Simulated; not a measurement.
# BeCl2 (model cell, started as fluorite): phonon inputs changed, part 2 of 2

Aim: a phonon run on BeCl2 (model cell, started as fluorite) at the usual settings, then tests of other inputs against it.

DFT PBEsol, scalar-relativistic, plane waves, PAW; PAW set soft_1.

So far, highest frequency on the path or at a solved wavevector (cm⁻¹): step 3 (the dispersion) 383.

The structure was built from a prototype and need not be the compound's stable phase.

**5. Test: first element's mass doubled**

The change under test: first element's mass doubled. Force constants stay, and frequencies scale with the masses. Against the base run the input also has a 2×2×2 q mesh and no typed dielectric and Born tensors.

This step: DFT PBEsol, scalar-relativistic, plane waves, PAW; PAW set soft_1.

input.yaml

```yaml
crystal:
  lattice:
    - [0.0, 2.960324773, 2.960324773]
    - [2.960324773, 0.0, 2.960324773]
    - [2.960324773, 2.960324773, 0.0]
  atoms:
    - { symbol: Be, position: [0.0, 0.0, 0.0] }
    - { symbol: Cl, position: [0.25, 0.25, 0.25] }
    - { symbol: Cl, position: [0.75, 0.75, 0.75] }
kpoints:
  mp_grid: { grid: [8, 8, 8] }
hamiltonian:
  xc: pbesol
  pseudopotentials: { kind: paw, paw: { folder: soft_1 }, xc_functional: pbe }
scf:
  occupations: { method: fixed }
output:
  eigenvalues: true
phonons:
  method: dfpt
  qmesh: [2, 2, 2]
  temperatures: { t_max: 1000, t_step: 50 }
  qpath:
    path:
      - [[0.0, 0.0, 0.0], [0.5, 0.0, 0.5], [0.625, 0.25, 0.625]]
      - [[0.375, 0.375, 0.75], [0.0, 0.0, 0.0], [0.5, 0.5, 0.5], [0.5, 0.25, 0.75], [0.5, 0.0, 0.5]]
    npoints: 10
  masses: [{ species: Be, mass: 18.024 }]
```

Launch:

```
dft run input.yaml --threads 4 --pin off --max-ram 10240MiB --backend cpu --events-out ev --progress --plain --runs-dir out
```

Numbers of over 12 decimals in the logs are rounded to 6 here.

Log:

```text
[...]
Crystal: 3 atoms, lattice volume = 51.886 Å³
Basis set: ecut = 420 eV, 965 PW (Γ), exchange–correlation on 60×60×60 points (8 copies of the dense FFT grid, shifted against one another)
Bands: 12, of which v1, the nominal top of the filled ones, is band 8 counted from 1 (7 counted from 0)
Symmetry: 48 space group operations
k-points: 29 of 512
[...]
SCF iter   1: F=—  HF=-2213.327184 eV  |F-HF|=—  |Δ(HF+E_count)|=         —  Δρ=2.76e-2  dr2=5.98e-1  ethr=3.10e-3  ⟨swp⟩=5.3  Hψ=2081  notcnv=0  defer=24
[...]
SCF iter   9: F=-2213.155219 eV  HF=-2213.155219 eV  |F-HF|=4.55e-13  |Δ(HF+E_count)|=  7.28e-11  Δρ=1.12e-7  dr2=2.90e-12  ethr=1.00e-12  ⟨swp⟩=7.5  Hψ=2118  notcnv=0
SCF 1 converged in 9 iterations: F = -2213.155219 eV  dr2 = 2.90e-12
[...]
k-points: 59 of 512 (irreducible under 8 space group operations, time reversal used)
[...]
iter 1 solved again at ethr=2.04e-6 eV; its pass at ethr=3.10e-3 eV (dr2=3.26e-4 eV) is discarded
SCF iter   1: F=—  HF=-2213.155219 eV  |F-HF|=—  |Δ(HF+E_count)|=         —  Δρ=3.53e-6  dr2=5.81e-9  ethr=2.04e-6  ⟨swp⟩=2.6  Hψ=6151  notcnv=0  defer=112
eigensolver tolerance schedule: the retry pair's looser diagonalisation over-reported the residual by 56210.43 of it (diagonalisation noise at an unbounded share of the residual, at the tolerance the schedule requests for it); recorded, not acted on — ethr = c·dr2/N_el stays at c = 1.0e-1
[...]
SCF iter   2: F=—  HF=-2213.155219 eV  |F-HF|=—  |Δ(HF+E_count)|=   2.61e-7  Δρ=2.40e-6  dr2=2.92e-9  ethr=3.63e-11  ⟨swp⟩=3.8  Hψ=1783  notcnv=0  defer=92
[...]
SCF iter   6: F=-2213.155219 eV  HF=-2213.155219 eV  |F-HF|=3.82e-11  |Δ(HF+E_count)|=  1.77e-11  Δρ=3.93e-7  dr2=7.40e-11  ethr=1.00e-12  ⟨swp⟩=4.1  Hψ=2715  notcnv=0
SCF 2 converged in 6 iterations: F = -2213.155219 eV  dr2 = 7.40e-11
[...]
SCF converged after 9 iterations
Free energy (F): -2213.155219 eV
[...]
Internal energy: -2213.155219 eV  (E = F + TS)
E sigma→0 (E₀):  -2213.155219 eV
Fermi energy:    5.029420 eV
[...]
--- Band table (eV; the first three rows and the last of 29) ---
  k-point 0: bands = [... 4 lower, 1.1868, 3.4621, 3.4621, 3.4621, 6.9798, 8.4281, 8.4281, 8.4281]
  k-point 1: bands = [... 4 lower, 1.1977, 3.0875, 3.2820, 3.2820, 7.5430, 8.6726, 8.6726, 8.6805]
  k-point 2: bands = [... 4 lower, 1.2542, 2.4016, 2.8438, 2.8438, 8.3687, 9.3563, 9.3563, 9.7560]
  k-point 28: bands = [... 4 lower, 1.7273, 1.7273, 4.6729, 4.7847, 8.2719, 10.2668, 11.3863, 11.3863]
[...]
ASR residual: 6.801e-5 → 0.000e0 eV/Å²; symmetrization residual: 1.634e-7 eV/Å²
  ASR residual per site (eV/Å²): 6.80e-5 6.51e-5 6.51e-5
  Γ frequencies (cm⁻¹): -217.63 -217.63 -217.63 0.00 0.00 0.00 219.28 219.28 219.28
  Unit cell's response to a homogeneous field, on a k mesh of 8×8×8: 1 representative field direction (Σ response iterations 7)
  ε∞ (high-frequency dielectric tensor):
        4.596802    -0.000000    -0.000000
        0.000000     4.596802    -0.000000
       -0.000000     0.000000     4.596802
  ε⁰ (static dielectric tensor): not given — the deck does not say what the cell's rigid motions are, and on a molecule in a box or a wire the rigid rotations would enter the sum over the modes at Γ. For a crystal or a slab, whose only rigid motions are the translations, set phonons.rigid_motions: translations.
  Born effective charges Z* (e; rows j = field, columns β = displacement):
    site 0:
         2.91508    0.00000   -0.00000
        -0.00000    2.91508    0.00000
        -0.00000   -0.00000    2.91508
    site 1:
        -1.45754   -0.00000    0.00000
         0.00000   -1.45754   -0.00000
         0.00000    0.00000   -1.45754
    site 2:
        -1.45754   -0.00000    0.00000
         0.00000   -1.45754    0.00000
         0.00000    0.00000   -1.45754
  Z* charge neutrality: 3.109e-6 e pre-enforcement
  k-mesh period / interband length: 33.5 Å / 1.84 Å = 18.21 at k = (0.0000, 0.0000, 0.0000), direct gap 3.518 eV — 14 or more, which is no proof of convergence
  optical modes at Γ without the LO–TO term, one row a degenerate level:
      ω (cm⁻¹)  modes    IR ((D/Å)²/amu)
       -217.63      3            40.9265
        219.28      3             0.0000
  optical modes at Γ + LO–TO along q̂ = [1.0000, 0.0000, 0.0000]:
      ω (cm⁻¹)  modes    IR ((D/Å)²/amu)
       -217.63      2            27.2844
        219.28      3             0.0000
        273.19      1            13.6422
  optical modes at Γ + LO–TO along q̂ = [0.0000, 1.0000, 0.0000]:
      ω (cm⁻¹)  modes    IR ((D/Å)²/amu)
       -217.63      2            27.2844
        219.28      3             0.0000
        273.19      1            13.6422
  optical modes at Γ + LO–TO along q̂ = [0.0000, 0.0000, 1.0000]:
      ω (cm⁻¹)  modes    IR ((D/Å)²/amu)
       -217.63      2            27.2844
        219.28      3             0.0000
        273.19      1            13.6422
--- Phonons (arbitrary-q DFPT): 3 irreducible q on the 2×2×2 mesh ---
[...]
interpolated dispersion: 63 rows × 9 modes
[...]
```

Elapsed: 12 s, on 4 threads of Intel Xeon Platinum 8488C (Sapphire Rapids), shared host; peak memory 0.68 GiB.

Numbers from this step:

* sum-rule residual before enforcement: 6.80e-5 eV/Å²
* miss of the charge sum rule: 3.11e-6 e
* lowest frequency on the path: -271.5 cm⁻¹
* highest frequency on the path or at a solved wavevector: 313 cm⁻¹
* lowest optical zone-centre mode: -217.6 cm⁻¹
* mean high-frequency dielectric constant: 4.597
* top of the zone-centre spectrum with the field: 273.2 cm⁻¹
* lowest mode on the q mesh (acoustic modes at Γ apart): -271.5 cm⁻¹

Frequencies (cm⁻¹) solved at each irreducible wavevector; negative means imaginary. Frequencies by wavevector, by row:

```
q in reciprocal lattice units  star  mode 1  mode 2  mode 3  mode 4  mode 5  mode 6  mode 7  mode 8  mode 9
                        0 0 0     1  -217.6  -217.6  -217.6       0       0       0   219.3   219.3   219.3
                     0 0 -0.5     4  -238.6  -238.6  -177.8   166.6   166.6   193.1   194.6   194.6   257.9
                  0 -0.5 -0.5     3  -271.5  -239.5  -239.5  -197.9  -197.9   271.1   282.1   282.1   311.6
```

With first element's mass doubled the modes at Γ move by up to 74.1 cm⁻¹.

**6. Test: listed wavevectors**

The change under test: listed wavevectors. Wavevectors can be solved one by one, with no interpolation. Against the base run the input also has no typed dielectric and Born tensors.

input.yaml, the sections that differ from step 5:

```yaml
phonons:
  method: dfpt
  qpoints: [[0.5, 0, 0], [0.5, 0.5, 0], [0.25, 0, 0]]
# crystal, kpoints, hamiltonian, scf, output: as in step 5
```

Log:

```text
[...]
Crystal: 3 atoms, lattice volume = 51.886 Å³
Basis set: ecut = 420 eV, 965 PW (Γ), exchange–correlation on 60×60×60 points (8 copies of the dense FFT grid, shifted against one another)
Bands: 12, of which v1, the nominal top of the filled ones, is band 8 counted from 1 (7 counted from 0)
Symmetry: 48 space group operations
k-points: 29 of 512
[...]
SCF iter   1: F=—  HF=-2213.327184 eV  |F-HF|=—  |Δ(HF+E_count)|=         —  Δρ=2.76e-2  dr2=5.98e-1  ethr=3.10e-3  ⟨swp⟩=5.3  Hψ=2081  notcnv=0  defer=24
[...]
SCF iter   9: F=-2213.155219 eV  HF=-2213.155219 eV  |F-HF|=4.55e-13  |Δ(HF+E_count)|=  7.28e-11  Δρ=1.12e-7  dr2=2.90e-12  ethr=1.00e-12  ⟨swp⟩=7.5  Hψ=2118  notcnv=0
SCF 1 converged in 9 iterations: F = -2213.155219 eV  dr2 = 2.90e-12
[...]
SCF converged after 9 iterations
Free energy (F): -2213.155219 eV
[...]
Internal energy: -2213.155219 eV  (E = F + TS)
E sigma→0 (E₀):  -2213.155219 eV
Fermi energy:    5.029420 eV
[...]
--- Band table (eV; the first three rows and the last of 29) ---
  k-point 0: bands = [... 4 lower, 1.1868, 3.4621, 3.4621, 3.4621, 6.9798, 8.4281, 8.4281, 8.4281]
  k-point 1: bands = [... 4 lower, 1.1977, 3.0875, 3.2820, 3.2820, 7.5430, 8.6726, 8.6726, 8.6805]
  k-point 2: bands = [... 4 lower, 1.2542, 2.4016, 2.8438, 2.8438, 8.3687, 9.3563, 9.3563, 9.7560]
  k-point 28: bands = [... 4 lower, 1.7273, 1.7273, 4.6729, 4.7847, 8.2719, 10.2668, 11.3863, 11.3863]
[...]
ASR residual: 8.246e-5 → 0.000e0 eV/Å²; symmetrization residual: 1.242e-7 eV/Å²
  ASR residual per site (eV/Å²): 7.22e-5 8.25e-5 8.25e-5
  Γ frequencies (cm⁻¹): -291.76 -291.76 -291.76 0.00 0.00 0.00 219.28 219.28 219.28
  non-analytic LO–TO correction: not included (Born effective charges unavailable; polar crystals: no LO–TO splitting at Γ)
--- Phonons (arbitrary-q DFPT): 3 explicit q-points ---
  q = [0.5, 0, 0] (2 solved perturbations on 150 of 512 k-point pairs; hermiticity 8.52e-8, symmetrization 1.91e-13): -326.71 -326.71 -221.96 166.56 166.56 193.12 200.97 200.97 292.03
  q = [0.5, 0.5, 0] (4 solved perturbations in 308 linear systems a pass and spin channel, the states on 95 of 512 k-point pairs; hermiticity 2.62e-8, symmetrization 6.49e-14): -333.81 -333.81 -271.46 -197.88 -197.88 286.23 286.23 311.55 383.43
[...]
```

Elapsed: 15 s, on 4 threads; peak memory 0.84 GiB; 53 s of CPU time.

Numbers from this step:

- sum-rule residual before enforcement: 8.25e-5 eV/Å²
- lowest optical zone-centre mode: -291.8 cm⁻¹

Frequencies (cm⁻¹) solved at each listed wavevector; negative means imaginary. Points related by symmetry give equal rows. Frequencies by wavevector, by row:

```
q in reciprocal lattice units  mode 1  mode 2  mode 3  mode 4  mode 5  mode 6  mode 7  mode 8  mode 9
                      0.5 0 0  -326.7  -326.7    -222   166.6   166.6   193.1     201     201     292
                    0.5 0.5 0  -333.8  -333.8  -271.5  -197.9  -197.9   286.2   286.2   311.6   383.4
                     0.25 0 0  -310.5  -310.5  -123.3   107.5   107.5   195.1   216.8   216.8   320.8
```

Without the LO-TO term. Patterns of degenerate modes are one choice out of their space. The modes at Γ (shares of kinetic energy by element, %) (negative means imaginary):

```
mode  frequency (cm⁻¹)  symmetry  Be %  Cl %
   1            -291.8       T1u    89    11
   2            -291.8       T1u    89    11
   3            -291.8       T1u    89    11
   4               0.0  acoustic    11    89
   5               0.0  acoustic    11    89
   6               0.0  acoustic    11    89
   7             219.3       T2g     0   100
   8             219.3       T2g     0   100
   9             219.3       T2g     0   100
```

Solved one by one, the lowest modes are -326.7 cm⁻¹ at q = (0.5, 0, 0), -333.8 cm⁻¹ at q = (0.5, 0.5, 0) and -310.5 cm⁻¹ at q = (0.25, 0, 0).

**7. Results**

| Property | Result |
| --- | --- |
| highest optical mode at the zone centre (no LO-TO term), base | 219 cm⁻¹ |
| lowest optical zone-centre mode, base | -292 cm⁻¹ |
| highest optical mode at the zone centre (no LO-TO term), first element's mass doubled | 219 cm⁻¹ |
| lowest optical zone-centre mode, first element's mass doubled | -218 cm⁻¹ |
| highest optical mode at the zone centre (no LO-TO term), listed wavevectors | 219 cm⁻¹ |
| lowest optical zone-centre mode, listed wavevectors | -292 cm⁻¹ |

With a supercell key the run was refused at the start: a supercell asked of linear response. With first element's mass doubled the modes at Γ move by up to 74.1 cm⁻¹. Solved one by one, the lowest modes are -326.7 cm⁻¹ at q = (0.5, 0, 0), -333.8 cm⁻¹ at q = (0.5, 0.5, 0) and -310.5 cm⁻¹ at q = (0.25, 0, 0). The base run itself has imaginary modes: it ran to its end, but the structure is not a minimum. The program warns that the interpolation holds no quadrupole term, so branches close to Γ can be off in this crystal. The PAW files were made for PBE and serve the other functionals too. The starting cell was built on a prototype and not taken from a measurement, so the phase need not exist. These are harmonic frequencies at zero temperature: anharmonic shifts, linewidths and thermal expansion are left out.

[Logs are printed without paths, hosts, clocks, repeated set-up lines and the standing remarks that a program may print on its own settings, such as how far it seeks lower states.]

[Hosts, paths, dates, database ids (printed as entryN), source tags and the programs' standing remarks are cut or masked in the printed files.]
